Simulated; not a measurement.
# H-terminated Si(111) with 2 oxygen atoms in back bonds of a 2×2 cell: bands and core levels, part 2 of 3

Aim: core-level components, unfolded bands and work function of H-terminated Si(111) with 2 oxygen atoms in back bonds of a 2×2 cell.

DFT, PBE, plane-wave PAW, default files, scalar-relativistic.

So far: Set-up; Bands by layer.

## 2. Bands by layer (continued)

A(k,E), total over k along the path and E. Zero: valence-band maximum.

Values in eV⁻¹, 12 rows by 16 columns, each cell a mean:
```
2.4 2.8 3.9 3.6 3.7 3.4 2.2 2.6 4.0 3.0 2.3 1.7 1.3 1.0 2.4 2.5
0.7 1.3 2.0 3.1 3.4 3.8 4.7 4.8 3.3 2.0 1.4 1.8 1.9 2.3 2.0 0.7
2.1 1.9 1.8 1.8 2.3 2.9 2.8 2.9 2.4 1.8 2.0 1.4 1.1 1.9 1.9 2.0
0.5 0.3 0.3 0.4 0.3 0.5 1.2 0.8 0.7 1.2 1.6 2.3 2.4 1.5 0.7 0.5
0.0 0.0 0.0 0.0 0.1 0.1 0.3 0.2 0.1 0.1 0.1 0.1 0.2 0.1 0.0 0.0
0.3 0.2 0.3 0.5 1.3 2.6 4.1 3.6 1.9 1.3 0.8 0.4 0.3 0.2 0.2 0.3
0.8 0.9 1.0 1.8 2.5 2.9 1.8 2.3 2.9 2.5 2.3 2.1 2.1 1.6 0.8 0.8
1.9 2.2 2.9 2.5 2.1 0.7 0.3 0.4 1.4 1.5 1.6 2.0 2.2 2.4 2.5 1.9
2.6 2.6 2.3 1.9 1.3 1.1 1.2 1.2 1.1 1.8 1.7 1.7 1.9 2.1 2.6 2.6
1.6 1.3 1.3 1.3 0.9 0.9 0.9 0.9 1.1 1.2 1.5 0.9 0.8 0.9 1.1 1.5
0.9 1.2 1.4 1.1 0.9 0.9 1.0 1.0 0.9 1.1 1.3 1.4 1.1 1.0 1.0 0.9
1.4 1.1 1.0 0.9 0.9 0.9 0.8 0.9 0.8 0.8 1.0 1.2 1.2 1.3 1.3 1.3
```
Columns: k along the path (Å⁻¹) from 0 to 2.58; rows upwards: E (eV) from -7.15 to 5.14.

A(k,E), top over k along the path and E. Zero: valence-band maximum.

Values in eV⁻¹, 12 rows by 16 columns, each cell a mean:
```
0.56 0.48 0.48 0.51 0.76 0.78 0.70 0.76 0.76 0.62 0.42 0.32 0.25 0.24 0.46 0.54
0.17 0.24 0.30 0.35 0.37 0.45 0.52 0.49 0.42 0.28 0.22 0.29 0.32 0.37 0.28 0.17
0.28 0.25 0.23 0.21 0.23 0.24 0.22 0.21 0.18 0.19 0.22 0.16 0.14 0.17 0.21 0.26
0.07 0.05 0.05 0.06 0.06 0.09 0.14 0.13 0.11 0.11 0.13 0.16 0.17 0.13 0.10 0.07
0.01 0.01 0.01 0.01 0.01 0.01 0.03 0.02 0.01 0.01 0.01 0.01 0.02 0.01 0.01 0.01
0.12 0.09 0.10 0.12 0.18 0.23 0.27 0.26 0.22 0.17 0.15 0.11 0.08 0.08 0.08 0.11
0.16 0.17 0.17 0.21 0.26 0.32 0.31 0.32 0.29 0.26 0.23 0.24 0.26 0.23 0.17 0.17
0.34 0.43 0.44 0.37 0.28 0.17 0.14 0.15 0.21 0.21 0.24 0.20 0.17 0.22 0.40 0.36
0.46 0.41 0.40 0.40 0.42 0.47 0.52 0.51 0.42 0.43 0.41 0.49 0.58 0.54 0.44 0.43
0.47 0.49 0.48 0.45 0.45 0.51 0.51 0.49 0.60 0.53 0.61 0.49 0.47 0.49 0.47 0.46
0.32 0.33 0.36 0.41 0.38 0.34 0.35 0.34 0.31 0.41 0.37 0.35 0.39 0.33 0.34 0.32
0.22 0.21 0.21 0.22 0.26 0.27 0.23 0.26 0.24 0.19 0.16 0.14 0.11 0.12 0.17 0.21
```
Columns: k along the path (Å⁻¹) from 0 to 2.58; rows upwards: E (eV) from -7.15 to 5.14.

A(k,E), middle over k along the path and E. Zero: valence-band maximum.

Ten even steps from '0' (0.01 eV⁻¹) to '9' (2.39 eV⁻¹), each cell a mean:
```
324543235622222353111111112333
223599963441113663444433112332
001234676567678745322233443300
112112234668986422322222247311
654555556675446533333111232346
233211111113443332124433343332
000000000000100012342234531000
000000000000000000002332000000
000000000000000000000000000000
000000000124552210000000000000
000000113456876333221000000000
000112235566457754323322210000
322211353440002334553333333233
443456533300000222224566543444
223443222000000022122222344322
222222122111111122111000113222
343211320000000001211111111343
210013200000000000220000000012
111121000000000000013100000111
111221000000000000012222111111
233101111111001111111233333332
100121000011111100012100000001
```
Columns: k along the path (Å⁻¹) from 0 to 2.58; rows upwards: E (eV) from -7.15 to 5.14.

A(k,E), bottom over k along the path and E. Zero: valence-band maximum.

Ten even steps from '0' (0.01 eV⁻¹) to '9' (1.93 eV⁻¹), each cell a mean:
```
333344455511111264333111112343
333466654673336975443221111422
001123455469999532211222224200
011001124445554211111111123110
322222222343234422222000121123
011000000001221121123433321110
000000000000000000121112210000
000000000000000000000111000000
000000000000000000000000000000
000000000024662100000000000000
000000002344445332110000000000
000001123343223533322111100000
001101232310001221233333321000
211124422100000122111222232122
112342131000000013211111124311
455423311111111111331111112454
443321000000000000013345544344
000000000011000000110000000000
000001111000000001101000000000
000121111112222111112100000000
233101111100001111111222222222
000111000000000000002100000000
```
Columns: k along the path (Å⁻¹) from 0 to 2.58; rows upwards: E (eV) from -7.15 to 5.14.

Peaks of A(k,E) at the labelled points: for each region the eleven nearest the zero at most, each over 6 % of that point's highest, less those above the energy where the solved bands run out; weight and spread sum the levels within three half widths or 0.3 eV, so near peaks share levels. Peaks of the spectral function, the first 40 of 132 rows:

```tsv
point	weight on	E (eV)	A (1/eV)	weight near the peak	rms spread of levels (eV)
K	total	-2.47	3.376	0.834	0.098
K	total	-2.37	2.24	1.154	0.154
K	total	-2.11	2.848	1.075	0.134
K	total	-2.03	2.602	1.103	0.164
K	total	-1.73	1.746	0.486	0.158
K	total	-1.45	0.403	0.397	0.222
K	total	-1.23	0.751	0.154	0.091
K	total	-0.75	1.622	0.31	0.037
K	total	1.87	2.519	0.622	0.112
K	total	2.09	1.839	0.622	0.112
K	total	2.47	4.503	1.898	0.102
K	top	-2.47	0.188	0.071	0.133
K	top	-2.35	0.191	0.11	0.167
K	top	-2.27	0.238	0.161	0.173
K	top	-2.11	0.363	0.141	0.125
K	top	-2.03	0.364	0.168	0.178
K	top	-1.73	0.297	0.097	0.197
K	top	-1.45	0.179	0.106	0.218
K	top	-1.23	0.26	0.065	0.1
K	top	-0.75	0.617	0.135	0.041
K	top	1.87	0.355	0.088	0.112
K	top	2.09	0.26	0.088	0.112
K	middle	-2.47	1.877	0.458	0.095
K	middle	-2.37	1.223	0.634	0.152
K	middle	-2.13	1.515	0.575	0.136
K	middle	-2.03	1.306	0.594	0.166
K	middle	-1.73	0.982	0.27	0.136
K	middle	-0.75	0.49	0.082	0.027
K	middle	1.87	1.617	0.36	0.106
K	middle	2.09	0.88	0.36	0.106
K	middle	2.47	2.308	0.96	0.099
K	middle	2.61	2.972	1.084	0.12
K	middle	2.73	2.063	1.084	0.12
K	bottom	-2.93	0.384	0.089	0.095
K	bottom	-2.77	0.324	0.204	0.196
K	bottom	-2.47	0.834	0.19	0.088
K	bottom	-2.37	0.514	0.237	0.142
K	bottom	-2.13	0.434	0.167	0.138
K	bottom	-2.05	0.385	0.115	0.072
K	bottom	1.87	0.229	0.067	0.114
```

The DOS has structure finer than the step of the table below, so its rows give means over 1 eV, whole bins alone (the curve runs from -22.4 to 4.93 eV). Peaks (eV: height): total -2.5: 20.6, 2.7: 20.7, 3.1: 20.6, 4.3: 31.2; Si 3p -2.5: 17.4, -1.3: 15.8, 4.0: 14.6, 4.3: 16.2; Si 3s -10.6: 5.53, -10.3: 5.98, -9.7: 6.86, -9.4: 7.94; O 2p -5.7: 2.39, -5.1: 2.67, -4.5: 2.37, -4.2: 4.27; H 1s -5.2: 1.38, -4.0: 2.99, -3.6: 2.91, -2.7: 1.93.

DOS against E, zero at the valence-band maximum; means over each step; values in states/eV/cell:

```tsv
E (eV)	total	Si 3p	Si 3s	O 2p	H 1s	O 2s
-21	1.02	0.142	0.141	0.0160	0.00257	0.710
-20	2.94	0.462	0.233	0.0337	0.00297	2.20
-19	0.0374	0.00620	0.00185	3.5e-4	9.2e-6	0.0288
-18	0	0	0	0	0	0
-17	0	0	0	0	0	0
-16	0	0	0	0	0	0
-15	0	0	0	0	0	0
-14	0	0	0	0	0	0
-13	0	0	0	0	0	0
-12	0.119	0.00707	0.107	0.00132	0.00269	1.1e-4
-11	4.01	0.675	2.93	0.244	0.120	0.00762
-10	7.62	1.73	4.94	0.580	0.285	0.0253
-9	8.76	2.37	5.48	0.455	0.363	0.0288
-8	6.02	1.78	3.17	0.472	0.504	0.0402
-7	8.25	3.37	3.33	0.776	0.657	0.0273
-6	9.47	4.28	2.96	1.19	0.856	0.0537
-5	8.11	3.55	1.55	1.84	0.990	0.0617
-4	14.3	8.85	1.06	2.14	2.01	0.0368
-3	15.8	12.1	0.855	1.14	1.52	0.0247
-2	16.6	14.5	0.688	0.561	0.629	0.0146
-1	10.9	9.39	0.270	0.575	0.385	0.0274
0	2.04	1.72	0.0406	0.195	0.0105	0.00819
1	2.23	1.30	0.566	0.0198	0.0474	0.00862
2	10.5	5.89	2.52	0.165	0.361	0.0572
3	17.7	10.1	3.16	0.120	0.851	0.0690
4	23.4	12.9	2.77	0.129	1.05	0.0675
```

Sums over each group's atoms; a table of it gives point samples, which can step over narrow peaks. The DOS of the group by E, zero at the valence-band maximum; 7 of 14 lines; values in states/eV:

```tsv
E (eV)	other layers: Si 3p	layer 3: Si 3p	middle: Si 3p	layer 2: Si 3p	adsorbate: O 2p	layer 1: Si 3p	other layers: Si 3s
-21	0	0	0	3.3e-5	6.9e-6	2.8e-5	0
-20	0	8.2e-4	1.0e-4	0.0512	0.00739	0.0785	0
-19	0	0	0	0	0	0	0
-18	0	0	0	0	0	0	0
-17	0	0	0	0	0	0	0
-16	0	0	0	0	0	0	0
-15	0	0	0	0	0	0	0
-14	0	0	0	0	0	0	0
-13	0	0	0	0	0	0	0
-12	0	0	0	0	0	0	1.6e-5
-11	0.100	0.0893	0.0876	0.0684	0.153	0.0647	0.577
-10	0.411	0.201	0.210	0.229	0.576	0.192	1.37
-9	0.770	0.358	0.362	0.379	0.554	0.308	2.04
-8	0.516	0.201	0.202	0.525	0.391	0.166	1.03
-7	0.720	0.324	0.543	0.656	0.820	0.393	0.982
-6	1.42	0.813	0.798	0.537	1.09	0.806	1.27
-5	0.567	0.878	0.618	0.646	2.03	1.16	0.283
-4	6.18	0.822	0.853	0.952	2.48	0.978	0.149
-3	3.95	1.65	1.72	1.55	1.13	1.64	0.162
-2	5.30	3.00	3.12	2.20	0.695	1.64	0.256
-1	2.10	1.27	1.11	1.90	0.554	1.44	0.0411
0	0.414	0.233	0.177	0.122	0.0971	0.172	0.00293
1	0.145	0.144	0.160	0.0570	0.00342	0.0394	0.0792
2	2.75	1.33	1.36	1.55	0.219	0.743	1.31
3	3.13	2.24	2.22	1.30	0.0904	1.03	0.991
4	4.66	2.00	2.29	1.72	0.160	1.84	0.980
```

This run's widths, added to any smearing of the DOS itself: Gaussian 0.35 eV, Lorentzian 0.1 eV plus 0.05 an eV of depth. Intensity against binding energy, zero at the valence-band maximum; values in % of the maximum within 13 eV:

```tsv
binding energy (eV)	21.2 eV	40.8 eV	400 eV	1486.7 eV	8047.8 eV
-1	1.11	1.09	1.94	1.21	0.758
0	7.41	8.29	14.0	6.62	2.58
1	31.1	31.2	64.4	30.2	11.0
2	42.3	38.6	96.4	49.9	21.1
3	69.2	59.0	89.3	45.8	21.6
4	96.7	91.0	88.5	46.1	25.8
5	77.8	79.3	76.7	48.8	36.1
6	50.7	51.5	75.8	64.4	56.3
7	37.4	37.6	68.8	66.3	60.9
8	26.6	26.8	61.8	65.8	62.6
9	24.8	26.5	77.6	91.4	91.0
10	24.3	27.4	71.3	82.9	82.0
11	11.5	13.9	40.2	48.4	48.3
12	-	2.96	9.27	11.0	10.8
13	-	1.34	3.87	4.11	3.83
14	-	0.901	2.76	2.65	2.29
15	-	0.746	2.58	2.23	1.75
16	-	0.745	3.02	2.38	1.66
17	-	0.939	4.47	3.26	2.03
18	-	1.66	8.97	6.22	3.54
19	-	5.33	31.0	20.9	11.3
20	-	13.7	80.7	54.4	29.3
21	-	7.37	42.6	29.1	15.9
22	-	1.92	10.8	7.42	4.12
```

Maxima picked by a test of local sharpness, so broad peaks and shoulders can be missing; peaks within 0.45 eV of a curve's cut are left out. Valence peaks, by row:

```tsv
photon energy (eV)	binding energy (eV)	height (% of the maximum within 13 eV)	main shell	its share (%)
21.2	9.199	25.39	O 2p	55.58
21.2	7.149	37.79	O 2p	62.7
21.2	4.149	100	O 2p	69.64
21.2	0.8492	32.4	O 2p	62.85
40.8	19.95	13.73	O 2s	87.84
40.8	7.199	38.98	O 2p	75.97
40.8	4.199	100	O 2p	87.41
40.8	0.7992	35.34	O 2p	73.65
400	19.95	80.92	O 2s	93.82
400	9.349	83.67	Si 3s	75.2
400	5.149	78.44	Si 3p	32.44
400	3.499	94.03	Si 3p	60.11
400	2.499	100	Si 3p	78.32
1487	19.95	54.52	O 2s	92.6
1487	9.349	100	Si 3s	92.09
1487	6.449	72.61	Si 3s	81.19
1487	3.549	52.04	Si 3p	48.1
1487	2.499	52.85	Si 3p	66.38
8048	20	29.29	O 2s	88.85
8048	9.349	100	Si 3s	98.11
8048	6.499	66.43	Si 3s	95.65
8048	3.599	29.31	Si 3s	80.07
8048	2.549	23.48	Si 3s	68.46
```

From the valence-band maximum. Table of planar mean, electrostatic potential by z:

```tsv
z (Å)	planar mean, electrostatic potential (eV)
0	4.90
1	4.73
2	4.68
3	4.68
4	4.68
5	4.68
6	4.55
7	2.16
8	-4.02
9	-11.0
10	-0.0137
11	-1.88
12	-11.2
13	-2.06
14	0.0753
15	-10.3
16	-5.86
17	1.93
18	4.71
19	5.07
20	5.09
21	5.09
22	5.09
23	5.09
24	4.98
```

The intensity has structure finer than the step of the table below, so its rows give means over 1 eV, whole bins alone (the curve runs from -22.4 to 1.43 eV). Peaks (eV: height): Si K-beta -2.3: 100.0; Si K-beta, E along x -2.2: 104; Si K-beta, E along y -2.2: 103; Si K-beta, E along z -2.6: 104; Si L2,3 -9.4: 99.9, -6.5: 65.1.

Shapes are the site's partial DOS without matrix elements, which overweights lines from ligand s bands. The intensity by emission energy less the core level's binding energy, zero at the valence-band maximum; means over each step; 7 of 9 lines; values in % of the unpolarised maximum:

```tsv
emission energy less the core level's binding energy (eV)	Si K-beta	Si K-beta, E along x	Si K-beta, E along y	Si K-beta, E along z	Si L2,3	O K	O K, E along x
-21	1.12	1.20	1.12	1.05	2.13	0.642	0.430
-20	1.73	1.63	2.04	1.52	2.79	0.898	0.491
-19	1.06	0.927	1.32	0.917	1.13	0.476	0.285
-18	0.574	0.542	0.648	0.533	0.636	0.305	0.257
-17	0.499	0.489	0.526	0.480	0.631	0.310	0.292
-16	0.537	0.536	0.550	0.525	0.767	0.367	0.361
-15	0.643	0.648	0.652	0.630	1.05	0.472	0.475
-14	0.841	0.854	0.849	0.819	1.61	0.661	0.675
-13	1.24	1.27	1.25	1.19	3.02	1.06	1.10
-12	2.38	2.47	2.42	2.26	10.6	2.43	2.52
-11	6.27	6.64	6.52	5.67	46.7	10.6	11.2
-10	12.2	13.0	12.9	10.7	80.7	20.1	21.2
-9	15.8	17.2	17.2	13.1	87.4	18.7	19.5
-8	16.3	17.7	17.5	13.8	59.0	21.4	24.3
-7	24.1	22.2	22.0	28.1	57.9	31.0	30.4
-6	30.7	28.0	26.4	37.7	52.0	46.2	37.3
-5	33.2	30.1	28.8	40.7	29.8	73.3	78.4
-4	59.0	54.1	54.0	68.8	20.4	80.6	73.6
-3	84.2	80.4	80.3	91.7	16.6	46.6	48.2
-2	95.5	97.9	96.4	92.2	13.2	25.6	26.9
-1	64.7	71.3	69.4	53.3	5.80	23.7	29.1
0	20.9	25.4	25.8	11.6	1.41	9.73	10.6
```

Sums over each group's atoms; left-over states aren't shared out by site. Site centres, by row:

```tsv
group	element	shell	occupied states	centre of occupied part (eV)	centre up to the window's top (eV)
adsorbate	H	1s	4.18	-4.602	-2.521
adsorbate	O	2s	3.291	-18.53	-17
adsorbate	O	2p	10.21	-5.178	-4.79
layer 1	Si	3s	4.379	-8.456	-5.707
layer 1	Si	3p	10.08	-4.333	-1.746
layer 2	Si	3s	4.565	-8.144	-5.143
layer 2	Si	3p	10.47	-4.235	-1.612
layer 3	Si	3s	4.773	-7.788	-4.845
layer 3	Si	3p	11.17	-3.651	-1.184
middle	Si	3s	4.738	-7.856	-4.796
middle	Si	3p	11.11	-3.68	-1.114
other layers	Si	3s	9.308	-7.989	-4.899
other layers	Si	3p	22.04	-3.632	-1.081
other layers	H	1s	4.165	-5.083	-2.683
```

Window up to 4.9 eV. Shell moments, by row:

```tsv
element	shell	occupied states an atom	centre of occupied part (eV)	rms width of occupied part (eV)	centre up to the window's top (eV)	rms width up to the window's top (eV)
H	1s	1.043	-4.842	2.354	-2.603	4.276
O	2s	1.645	-18.53	4.593	-17	7.127
O	2p	5.106	-5.178	2.712	-4.79	3.182
Si	3s	1.157	-8.031	2.792	-5.033	5.522
Si	3p	2.703	-3.85	2.957	-1.289	4.248
```

The spectra weight each projected shell by its atomic cross section (Dirac–Hartree–Slater) and angular factor, for unpolarised light with the analyser at 90° from the beam. Broadening, on top of any smearing of the DOS itself: a Gaussian of 0.35 eV and a Lorentzian of 0.1 eV plus 0.05 times the binding energy (full widths), Fermi edge at 20 K. Each atom is damped by exp[−depth/(λ cos θ)], θ = 45° from the normal, λ from the universal curve. Curves are cut 10 eV under the photon energy, above any shell that the free atom's threshold puts out of reach, or at the lower edge of the window: 11.2 eV at 21.2 eV, 22.4 eV at 40.8 eV, 22.4 eV at 400 eV, 22.4 eV at 1486.7 eV and 22.4 eV at 8047.8 eV. Dipole terms alone, which is rough above 3 keV; no background, satellites or final-state effects.

How the area divides among the shells (%):

```tsv
shell	21.2 eV	40.8 eV	400 eV	1486.7 eV	8047.8 eV
H 1s	26.7	6.2	0.4	0.1	0.0
O 2s	0.0	6.3	20.0	17.2	11.6
O 2p	58.0	69.9	12.7	2.7	0.3
Si 3s	4.8	7.5	32.7	60.5	83.2
Si 3p	10.4	10.1	34.3	19.4	4.8
```

Cross sections used, in Mb an electron:

```tsv
shell	21.2 eV	40.8 eV	400 eV	1486.7 eV	8047.8 eV
H 1s	1.9	0.29	2.4e-4	3.0e-6	9.6e-9
O 2s	-	0.40	0.023	9.4e-4	7.3e-6
O 2p	2.7	1.6	0.0053	6.3e-5	9.4e-8
Si 3s	0.13	0.19	0.0078	5.3e-4	7.1e-6
Si 3p	0.15	0.14	0.0038	8.8e-5	2.4e-7
```

Regions along c: top from 15.5 to 21.6 Å, middle from 10.2 to 14.5 Å, bottom from 3.0 to 9.1 Å. The top region's edge passes close to a layer, so the weights are only a guide.

The largest force component on a free atom is 0.020 eV/Å, so the atoms are at rest for these settings too.

Measured cost: 2.9 min on 4 threads of Intel Xeon at 2.80GHz (Skylake/Cascade Lake), shared host (SCF, states at listed k-points, fields at the nuclei and DOS, PBE, Si12H4O, 34 atoms, k-mesh 3×3×1, cutoff 420 eV).

[end of part 2 of 3]

[Logs are printed without paths, hosts, clocks, repeated set-up lines and the standing remarks that a program may print on its own settings, such as how far it seeks lower states.]

[Hosts, paths, dates, database ids (printed as entryN), source tags and the programs' standing remarks are cut or masked in the printed files.]

[Maps of the electrostatic potential energy from the program leave out the sawtooth potential of an applied field or a dipole correction, so their vacuum need not be flat; work functions include it.]
